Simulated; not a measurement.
## The perfect W wire along [111], 4 atoms a period

Wanted: the relaxed geometry and the bands of the W wire along [111], 4 atoms a period.

Program: an electronic-structure code. Level of theory: DFT PBE, plane waves, PAW; relaxation of a wire's period, in the first sound run; inputs show where later runs differ. Results are calculated unless marked as measured.

## (1) The starting structure

The cell holds 4 atoms: 4 W. Its edges and angles: a = 9.042 Å, b = 10.682 Å, c = 2.745 Å, α = 90.0°, β = 90.0°, γ = 90.0°. Vacuum lies along a and b. The structure's axis is c.

## (2) The relaxed wire

Band widths follow the bond lengths, so the wire is relaxed first. The atoms and the third cell vector are free; the box across stays fixed as vacuum. A Fermi-Dirac smearing is set since the result may be a metal. The pressure printed is a third of the stress's trace over the whole box, vacuum included; only the stress along the axis is relaxed.

Contents of input.yaml:

```yaml
crystal:
  lattice:
    - [9.042, 0.0, 0.0]
    - [0.0, 10.682, 0.0]
    - [0.0, 0.0, 2.74530053]
  atoms:
    - { symbol: W, position: [0.376023004, 0.439444587, 0.0] }
    - { symbol: W, position: [0.376023004, 0.681748852, 0.333333333] }
    - { symbol: W, position: [0.62392485, 0.318292455, 0.333333333] }
    - { symbol: W, position: [0.62392485, 0.56059672, 0.666666667] }
kpoints:
  mp_grid: { grid: [1, 1, 30] }
scf:
  occupations: { method: fermi_dirac, width: 0.05 }
hamiltonian:
  xc: pbe
relax:
  cell: { fix: [a, b, alpha, beta, gamma] }
  max_steps: 60
```

The run is started by

```bash
$ dft run input.yaml --threads 4 --pin off --max-ram 16384MiB --backend cpu --events-out ev --progress --plain --runs-dir out
```

Numbers of over 12 decimals in the logs are rounded to 6 here.

The log of the run:

```text
Engine: dft, x86_64-unknown-linux-gnu
Pseudopotentials: kind: paw
Pseudopotential: W, paw, valence charge 14, recommended cutoff 420 eV (normal), W.paw
Functional definition: PBE
  parameter kappa = 0.804
  parameter beta = 0.066725
  exchange = pbe_x(kappa = kappa, mu = beta*pi^2/3)
  correlation = pbe_c(beta = beta)
Crystal: 4 atoms, lattice volume = 265.159 Å³
Basis set: ecut = 420 eV, 5213 PW (Γ), exchange–correlation on 128×144×40 points (8 copies of the dense FFT grid, shifted against one another)
Bands: 34, of which v1, the nominal top of the filled ones, is band 28 counted from 1 (27 counted from 0)
Symmetry: 2 space group operations
Space group: P-1 (ITA 2), of the structure as read, at distance tolerance 6.4e-5 Å
k-points: 16 of 30
Non-local potential: W, projectors of the file, l = 0: 3, l = 1: 2, l = 2: 2, l = 3: 1
PAW form: soft (Blöchl's): semilocal exchange-correlation on the pseudo side does not see the compensation charge
PAW one-centre angular grid: W, 590 points (default); XC on 64 Gauss nodes
Initial density: superposition of atomic densities (neutral atoms: chi_scale 0, normalization atom), corrected by the library's trained network
Initial wavefunctions: pseudopotential atomic-orbital guess
Functional: x = pbe(κ = 0.804, μ = 0.219515), c = pbe(β = 0.066725)
SCF iter   1: F=—  HF=-41527.768408 eV  |F-HF|=—  |Δ(HF+E_count)|=         —  Δρ=5.20e-3  dr2=9.16e-2  ethr=1.77e-3  ⟨swp⟩=7.4  Hψ=2471  notcnv=0
preconditioner: auto → LDOS  [metal: Δε(μ)=0.021 eV  Ē_g=3.155 eV  σ=0.050 eV  W_gap=0.11  n_scr=32 (ndim 8)  ℏωp=11.2 eV  f_vac=0.528  D(μ)=8.83/eV (n_scr^D=60)  β→1.0]
SCF iter   2: F=—  HF=-41527.771973 eV  |F-HF|=—  |Δ(HF+E_count)|=   3.57e-3  Δρ=3.03e-3  dr2=3.97e-2  ethr=1.64e-4  ⟨swp⟩=3.5  Hψ=1232  notcnv=0
SCF iter   3: F=—  HF=-41527.766122 eV  |F-HF|=—  |Δ(HF+E_count)|=   5.85e-3  Δρ=9.03e-4  dr2=8.26e-3  ethr=7.10e-5  ⟨swp⟩=3.1  Hψ=1004  notcnv=0
SCF iter   4: F=—  HF=-41527.765486 eV  |F-HF|=—  |Δ(HF+E_count)|=   6.36e-4  Δρ=4.46e-4  dr2=1.02e-3  ethr=1.47e-5  ⟨swp⟩=2.0  Hψ=742  notcnv=0
SCF iter   5: F=—  HF=-41527.765367 eV  |F-HF|=—  |Δ(HF+E_count)|=   1.20e-4  Δρ=1.31e-4  dr2=2.14e-4  ethr=1.83e-6  ⟨swp⟩=2.0  Hψ=751  notcnv=0
SCF iter   6: F=—  HF=-41527.765375 eV  |F-HF|=—  |Δ(HF+E_count)|=   8.27e-6  Δρ=5.86e-5  dr2=1.85e-5  ethr=3.81e-7  ⟨swp⟩=2.0  Hψ=733  notcnv=0
SCF iter   7: F=—  HF=-41527.765488 eV  |F-HF|=—  |Δ(HF+E_count)|=   1.14e-4  Δρ=1.40e-5  dr2=1.01e-6  ethr=3.30e-8  ⟨swp⟩=2.0  Hψ=736  notcnv=0
SCF iter   8: F=—  HF=-41527.765489 eV  |F-HF|=—  |Δ(HF+E_count)|=   5.81e-7  Δρ=4.36e-6  dr2=1.10e-7  ethr=1.80e-9  ⟨swp⟩=2.4  Hψ=794  notcnv=0
SCF iter   9: F=-41527.765489 eV  HF=-41527.765489 eV  |F-HF|=1.08e-9  |Δ(HF+E_count)|=   1.70e-8  Δρ=1.23e-6  dr2=8.70e-9  ethr=1.79e-10  ⟨swp⟩=5.1  Hψ=2067  notcnv=0
SCF 1 converged in 9 iterations: F = -41527.765489 eV  dr2 = 8.70e-9
  greatest PAW one-centre occupation: 1.000 electrons in one spin orbital (limit 2), on the W atom at site 2 (counted from 0), in its partial waves of l = 0
relax step   1: F+E_penalty+E_count = -41527.76548892 eV  Δ(F+E_penalty+E_count) = +0.000e0 eV  max|allowed force component| = 3.080e0 eV/Å  Δτ_max = 0.0000 Å  P = -7.816 GPa  Ω = 265.159 Å³  fix = [a, b, alpha, beta, gamma]  reactions: a -6.053, b -8.473 GPa; alpha +0.612, beta +1.033, gamma -2.054 GPa/rad  (9 SCF iters, dr2 threshold 1.00e-7 eV, accepted)
Crystal: 4 atoms, lattice volume = 259.741 Å³
Basis set: ecut = 420 eV, 5101 PW (Γ), exchange–correlation on 128×144×40 points (8 copies of the dense FFT grid, shifted against one another)
Initial density: handed on by an earlier stage of this run
Initial wavefunctions: those handed on with the density
SCF iter   1: F=—  HF=-41529.657832 eV  |F-HF|=—  |Δ(HF+E_count)|=         —  Δρ=1.96e-2  dr2=3.68e0  ethr=3.10e-3  ⟨swp⟩=10.2  Hψ=2866  notcnv=0
preconditioner: auto → LDOS  [metal: Δε(μ)=0.088 eV  Ē_g=4.085 eV  σ=0.050 eV  W_gap=0.41  n_scr=32 (ndim 8)  ℏωp=11.3 eV  f_vac=0.568  D(μ)=2.22/eV (n_scr^D=10)  β→1.0]
SCF iter   2: F=—  HF=-41533.512717 eV  |F-HF|=—  |Δ(HF+E_count)|=    3.85e0  Δρ=5.42e-2  dr2=4.48e1  ethr=3.10e-3  ⟨swp⟩=4.4  Hψ=1491  notcnv=0  defer=1  recentre
SCF iter   3: F=—  HF=-41529.205076 eV  |F-HF|=—  |Δ(HF+E_count)|=    4.31e0  Δρ=7.33e-3  dr2=4.12e-1  ethr=3.10e-3  ⟨swp⟩=4.4  Hψ=1515  notcnv=0  defer=3
SCF iter   4: F=—  HF=-41529.161814 eV  |F-HF|=—  |Δ(HF+E_count)|=   4.33e-2  Δρ=1.67e-3  dr2=1.60e-2  ethr=7.36e-4  ⟨swp⟩=3.2  Hψ=926  notcnv=0  defer=2
SCF iter   5: F=—  HF=-41529.159498 eV  |F-HF|=—  |Δ(HF+E_count)|=   2.32e-3  Δρ=4.74e-4  dr2=5.20e-4  ethr=2.85e-5  ⟨swp⟩=2.9  Hψ=1034  notcnv=0  defer=2
SCF iter   6: F=—  HF=-41529.159923 eV  |F-HF|=—  |Δ(HF+E_count)|=   4.25e-4  Δρ=1.62e-4  dr2=1.57e-4  ethr=9.28e-7  ⟨swp⟩=3.1  Hψ=1144  notcnv=0  defer=2
SCF iter   7: F=—  HF=-41529.160022 eV  |F-HF|=—  |Δ(HF+E_count)|=   9.95e-5  Δρ=5.46e-5  dr2=2.60e-5  ethr=2.80e-7  ⟨swp⟩=2.0  Hψ=736  notcnv=0  defer=2
SCF iter   8: F=—  HF=-41529.160025 eV  |F-HF|=—  |Δ(HF+E_count)|=   2.67e-6  Δρ=1.97e-5  dr2=2.22e-6  ethr=4.64e-8  ⟨swp⟩=2.0  Hψ=738  notcnv=0  defer=2
SCF iter   9: F=-41529.160025 eV  HF=-41529.160025 eV  |F-HF|=3.57e-8  |Δ(HF+E_count)|=   3.90e-7  Δρ=4.87e-6  dr2=7.97e-8  ethr=7.14e-10  ⟨swp⟩=6.0  Hψ=2282  notcnv=0
SCF 2 converged in 9 iterations: F = -41529.160025 eV  dr2 = 7.97e-8
relax step   2: F+E_penalty+E_count = -41529.16002548 eV  Δ(F+E_penalty+E_count) = -1.395e0 eV  max|allowed force component| = 1.587e0 eV/Å  Δτ_max = 0.1950 Å  P = +1.119 GPa  Ω = 259.741 Å³  energy of the carried Pulay correction = +4.503e-4 eV  fix = [a, b, alpha, beta, gamma]  reactions: a +1.947, b +0.474 GPa; alpha +0.454, beta +0.758, gamma -1.228 GPa/rad  (9 SCF iters, dr2 threshold 4.00e-7 eV, accepted)
Crystal: 4 atoms, lattice volume = 258.836 Å³
Basis set: ecut = 420 eV, 5093 PW (Γ), exchange–correlation on 128×144×40 points (8 copies of the dense FFT grid, shifted against one another)
iter 1 solved again at ethr=3.63e-4 eV; its pass at ethr=3.10e-3 eV (dr2=2.03e-1 eV) is discarded
SCF iter   1: F=—  HF=-41529.308983 eV  |F-HF|=—  |Δ(HF+E_count)|=         —  Δρ=7.28e-3  dr2=2.06e-1  ethr=3.63e-4  ⟨swp⟩=2.0  Hψ=3029  notcnv=0
preconditioner: auto → LDOS  [metal: Δε(μ)=0.053 eV  Ē_g=3.763 eV  σ=0.050 eV  W_gap=0.26  n_scr=32 (ndim 8)  ℏωp=11.3 eV  f_vac=0.564  D(μ)=4.62/eV (n_scr^D=22)  β→1.0]
SCF iter   2: F=—  HF=-41529.312019 eV  |F-HF|=—  |Δ(HF+E_count)|=   3.04e-3  Δρ=4.22e-3  dr2=1.50e-1  ethr=3.63e-4  ⟨swp⟩=3.6  Hψ=1235  notcnv=0
[...]
relax step  20: F+E_penalty+E_count = -41529.35092505 eV  Δ(F+E_penalty+E_count) = -3.336e-4 eV  max|allowed force component| = 4.723e-2 eV/Å  Δτ_max = 0.0709 Å  P = -0.073 GPa  Ω = 259.172 Å³  energy of the carried Pulay correction = +4.984e-4 eV  fix = [a, b, alpha, beta, gamma]  reactions: a +0.101, b -0.227 GPa; alpha -0.025, beta +0.024, gamma -0.012 GPa/rad  (9 SCF iters, dr2 threshold 1.53e-8 eV, accepted)
relax step  21: F+E_penalty+E_count = -41529.35109728 eV  Δ(F+E_penalty+E_count) = -1.722e-4 eV  max|allowed force component| = 4.514e-2 eV/Å  Δτ_max = 0.0258 Å  P = -0.067 GPa  Ω = 259.131 Å³  energy of the carried Pulay correction = +5.018e-4 eV  fix = [a, b, alpha, beta, gamma]  reactions: a +0.104, b -0.224 GPa; alpha +0.027, beta +0.002, gamma -0.024 GPa/rad  (7 SCF iters, dr2 threshold 1.39e-7 eV, accepted)
relax step  22: F+E_penalty+E_count = -41529.35126673 eV  Δ(F+E_penalty+E_count) = -1.695e-4 eV  max|allowed force component| = 2.929e-2 eV/Å  Δτ_max = 0.0141 Å  P = +0.044 GPa  Ω = 259.070 Å³  energy of the carried Pulay correction = +5.070e-4 eV  fix = [a, b, alpha, beta, gamma]  reactions: a +0.152, b -0.043 GPa; alpha +0.029, beta +0.011, gamma +0.016 GPa/rad  (7 SCF iters, dr2 threshold 1.27e-7 eV, accepted)
relax step  23: F+E_penalty+E_count = -41529.35143013 eV  Δ(F+E_penalty+E_count) = -1.634e-4 eV  max|allowed force component| = 7.781e-3 eV/Å  Δτ_max = 0.0188 Å  P = +0.025 GPa  Ω = 259.055 Å³  energy of the carried Pulay correction = +5.082e-4 eV  fix = [a, b, alpha, beta, gamma]  reactions: a +0.185, b -0.124 GPa; alpha +0.012, beta +0.001, gamma +0.010 GPa/rad  (7 SCF iters, dr2 threshold 5.36e-8 eV, accepted)
relax step  24: F+E_penalty+E_count = -41529.35111355 eV  Δ(F+E_penalty+E_count) = +3.166e-4 eV  max|allowed force component| = 9.300e-2 eV/Å  Δτ_max = 0.0812 Å  P = -0.146 GPa  Ω = 259.010 Å³  energy of the carried Pulay correction = +5.121e-4 eV  fix = [a, b, alpha, beta, gamma]  (12 SCF iters, rejected (line search))
relax step  25: F+E_penalty+E_count = -41529.35153630 eV  Δ(F+E_penalty+E_count) = -1.062e-4 eV  max|allowed force component| = 8.032e-3 eV/Å  Δτ_max = 0.0276 Å  P = +0.021 GPa  Ω = 259.038 Å³  energy of the carried Pulay correction = +5.097e-4 eV  fix = [a, b, alpha, beta, gamma]  reactions: a +0.179, b -0.128 GPa; alpha +0.011, beta -0.002, gamma +0.019 GPa/rad  (11 SCF iters, accepted)
relax step  26: F+E_penalty+E_count = -41529.35123172 eV  Δ(F+E_penalty+E_count) = +3.046e-4 eV  max|allowed force component| = 9.257e-2 eV/Å  Δτ_max = 0.0997 Å  P = -0.143 GPa  Ω = 259.009 Å³  energy of the carried Pulay correction = +5.121e-4 eV  fix = [a, b, alpha, beta, gamma]  (13 SCF iters, rejected (line search))
relax step  27: F+E_penalty+E_count = -41529.35161297 eV  Δ(F+E_penalty+E_count) = -7.667e-5 eV  max|allowed force component| = 7.530e-3 eV/Å  Δτ_max = 0.0226 Å  P = +0.020 GPa  Ω = 259.045 Å³  energy of the carried Pulay correction = +5.091e-4 eV  fix = [a, b, alpha, beta, gamma]  reactions: a +0.177, b -0.127 GPa; alpha +0.014, beta +0.002, gamma +0.017 GPa/rad  (12 SCF iters, accepted)
Basis set: ecut = 420 eV, 5093 PW (Γ), exchange–correlation on 128×144×36 points (8 copies of the dense FFT grid, shifted against one another)
Initial wavefunctions: pseudopotential atomic-orbital guess (no wavefunctions were taken with the density)
iter 1 solved again at ethr=9.55e-8 eV; its pass at ethr=3.10e-3 eV (dr2=5.35e-5 eV) is discarded
SCF iter   1: F=—  HF=-41529.350799 eV  |F-HF|=—  |Δ(HF+E_count)|=         —  Δρ=3.59e-5  dr2=4.59e-7  ethr=9.55e-8  ⟨swp⟩=4.5  Hψ=4392  notcnv=0
preconditioner: auto → LDOS  [metal: Δε(μ)=0.048 eV  Ē_g=3.819 eV  σ=0.050 eV  W_gap=0.23  n_scr=32 (ndim 8)  ℏωp=11.3 eV  f_vac=0.561  D(μ)=4.55/eV (n_scr^D=22)  β→1.0]
SCF iter   2: F=—  HF=-41529.351062 eV  |F-HF|=—  |Δ(HF+E_count)|=   2.63e-4  Δρ=3.99e-6  dr2=2.18e-8  ethr=8.19e-10  ⟨swp⟩=3.0  Hψ=1123  notcnv=0
SCF iter   3: F=—  HF=-41529.351062 eV  |F-HF|=—  |Δ(HF+E_count)|=   3.79e-9  Δρ=1.31e-6  dr2=6.12e-9  ethr=3.89e-11  ⟨swp⟩=3.0  Hψ=1119  notcnv=0
SCF iter   4: F=—  HF=-41529.351062 eV  |F-HF|=—  |Δ(HF+E_count)|=   1.35e-9  Δρ=3.45e-7  dr2=8.99e-10  ethr=1.09e-11  ⟨swp⟩=2.8  Hψ=968  notcnv=0
SCF iter   5: F=—  HF=-41529.351062 eV  |F-HF|=—  |Δ(HF+E_count)|=  5.09e-11  Δρ=1.04e-7  dr2=1.30e-10  ethr=1.61e-12  ⟨swp⟩=2.1  Hψ=778  notcnv=0
SCF iter   6: F=-41529.351062 eV  HF=-41529.351062 eV  |F-HF|=1.46e-11  |Δ(HF+E_count)|=    0.00e0  Δρ=4.83e-8  dr2=1.30e-11  ethr=1.00e-12  ⟨swp⟩=5.0  Hψ=2063  notcnv=0
SCF 28 converged in 6 iterations: F = -41529.351062 eV  dr2 = 1.30e-11
relax step  28: F+E_penalty+E_count = -41529.35106233 eV  Δ(F+E_penalty+E_count) = +5.506e-4 eV  max|allowed force component| = 7.523e-3 eV/Å  Δτ_max = 0.0000 Å  P = +0.022 GPa  Ω = 259.045 Å³  fix = [a, b, alpha, beta, gamma]  reactions: a +0.179, b -0.124 GPa; alpha +0.014, beta +0.002, gamma +0.017 GPa/rad  stress off target by 9.01e-3 GPa on what of the cell is left free  SCF on the basis re-selected at this cell (its energy is not comparable with the rows above)  (6 SCF iters)
basis re-selected at this cell: Δ(F+E_penalty+E_count) = +5.506e-4 eV, ΔP = +0.002 GPa vs the last step (what re-selecting the basis moved, of the pressure what is left beyond the Pulay correction that the steps carried, after the strain that the cell walked since its last selection, with what the two solves' SCF thresholds leave and, on support functions, any second-order correction that the steps lacked; it is no measure of the basis error at this ecutwfc). The dense FFT grid was sized anew with the basis: this SCF ran on 64×72×18 points, the steps before it on 64×72×20, so part of this shift can come from that change (see relax.cell in the input reference). [rest of the remark cut]
SCF converged after 6 iterations
Free energy (F): -41529.351062 eV
Harris-Foulkes:  -41529.351062 eV  (|F-HF|=1.46e-11)
Internal energy: -41529.313141 eV  (E = F + TS)
E sigma→0 (E₀):  -41529.332102 eV
Entropy (-TS):   -0.037921 eV (-9.480 meV/atom)
Fermi energy:    2.420792 eV
--- Per-component energies (eV) ---
  E_band       = -1423.791315
  E_kinetic    = 1790.184418
  E_local      = -16883.229215  (includes V_loc(G=0)·N_el)
  E_nonlocal   = 16.025061
  E_hartree    = 7548.071140
  E_xc         = -1057.241158
  E_vxc        = -941.249652  (∫ρ·V_xc dr)
  E_paw        = -34252.263826  (= ΣΔE_a)
  E_vpaw       = -501.664088  (= ΣTr[D̂ρ^β])
  E_aug_tail   = -0.000244  (compensation charges beyond the density's cutoff)
  E_ewald      = 1309.140683
  E_smearing   = -0.037921  (= −TS)
  E_closure    = 0.000000  (closes the sum)
  Σ components = -41529.351062   (vs F -41529.351062, Δ=0.00e0)
--- Forces (eV/Å), atoms counted from 1 ---
  atom   1  W     -0.00083591     0.00752270    -0.00018106
  atom   2  W     -0.00295591    -0.00208217    -0.00243517
  atom   3  W      0.00295591     0.00208217     0.00243517
  atom   4  W      0.00083591    -0.00752270     0.00018106
  max |Σ_I F_I| component: 1.63e-19 eV/Å
--- Stress (GPa, compression-positive) ---
        0.179437      -0.017476      -0.001611
       -0.017476      -0.123532      -0.013576
       -0.001611      -0.013576       0.009013
  P = ⅓ Tr σ = 0.0216 GPa (0.216 kbar)
--- Relaxed structure (27 steps of the walk, 22 accepted, 1 SCFs on fresh bases) ---
  F+E_penalty+E_count = -41529.35106233 eV   max|allowed force component| = 7.523e-3 eV/Å   (the final SCF, on the basis selected at the relaxed cell)
  cell:  # Å, volume = 259.0451 Å³
    - [9.042, 0, 0]
    - [0, 10.682, 0]
    - [0, 0, 2.681998]
  atoms:
    - { symbol: W, position: [0.365567, 0.492103, 0.040760] }
    - { symbol: W, position: [0.484761, 0.687831, 0.333417] }
    - { symbol: W, position: [0.515187, 0.312211, 0.333250] }
    - { symbol: W, position: [0.634380, 0.507938, 0.625906] }
```

Elapsed: 45 s, on 4 threads of Intel Xeon Platinum 8559C (Emerald Rapids), shared host; peak memory 0.67 GiB; 2.7 min of CPU time.

Step by step (22 of 28):

```tsv
step	energy less that of the first step (eV)	largest force component (eV/Å)	pressure (GPa)	volume (Å³)
1	0.0000	3.0800	-7.82	265.16
2	-1.3945	1.5868	1.12	259.74
4	-1.5634	0.1943	0.07	259.20
5	-1.5670	0.0245	0.06	259.49
6	-1.5719	0.0198	0.05	259.46
7	-1.5683	0.3679	-0.69	259.39
9	-1.5765	0.1304	-0.15	258.66
10	-1.5784	0.0957	-0.12	259.12
11	-1.5813	0.0383	0.04	259.30
13	-1.5828	0.0059	0.03	259.25
14	-1.5826	0.1637	-0.24	259.20
15	-1.5835	0.0233	0.02	259.09
16	-1.5840	0.0583	-0.05	259.03
18	-1.5847	0.0400	-0.04	259.05
19	-1.5851	0.0156	0.02	259.19
20	-1.5854	0.0472	-0.07	259.17
22	-1.5858	0.0293	0.04	259.07
23	-1.5859	0.0078	0.02	259.06
24	-1.5856	0.0930	-0.15	259.01
25	-1.5860	0.0080	0.02	259.04
27	-1.5861	0.0075	0.02	259.05
28*	-1.5856	0.0075	0.02	259.05
```

Relaxation steps marked * repeat the geometry before them on a plane-wave basis chosen anew for their cell, so energy and pressure can jump there. Other such steps can lie between the rows shown. Relaxation steps 7, 12, 14, 24, 26 were tried and not accepted.

The run keeps the 2 symmetry operations that it works with, so distortions that break them were not tested.

```tsv
cell as run	before	after	change
c (Å)	2.745	2.682	-2.3 %
```

The atoms that moved most (Å, along periodic axes as changes of fractional coordinates times the final cell, across vacuum about the mean position):

```tsv
atom	dx	dy	dz	length
W2	0.983	0.065	0.000	0.985
W3	-0.983	-0.065	0.000	0.985
W4	0.095	-0.562	-0.109	0.581
W1	-0.095	0.562	0.109	0.581
```

The relaxed structure:

```xyz
4
Lattice="9.0420 0.0000 0.0000 0.0000 10.6820 0.0000 0.0000 0.0000 2.6820" Properties=species:S:1:pos:R:3
W     3.3055    5.2566    0.1093
W     4.3832    7.3474    0.8942
W     4.6583    3.3350    0.8938
W     5.7361    5.4258    1.6787
```

This step gave:

```
energy at zero smearing    : -41529.3321 eV
cell length along the wire : 2.682 Å
```

The cell's length comes to 2.682 Å with spin left out.

(Continued in part 2 of 4.)

[Logs are printed without paths, hosts, clocks, repeated set-up lines and the standing remarks that a program may print on its own settings, such as how far it seeks lower states.]

[Hosts, paths, dates, database ids (printed as entryN), source tags and the programs' standing remarks are cut or masked in the printed files.]
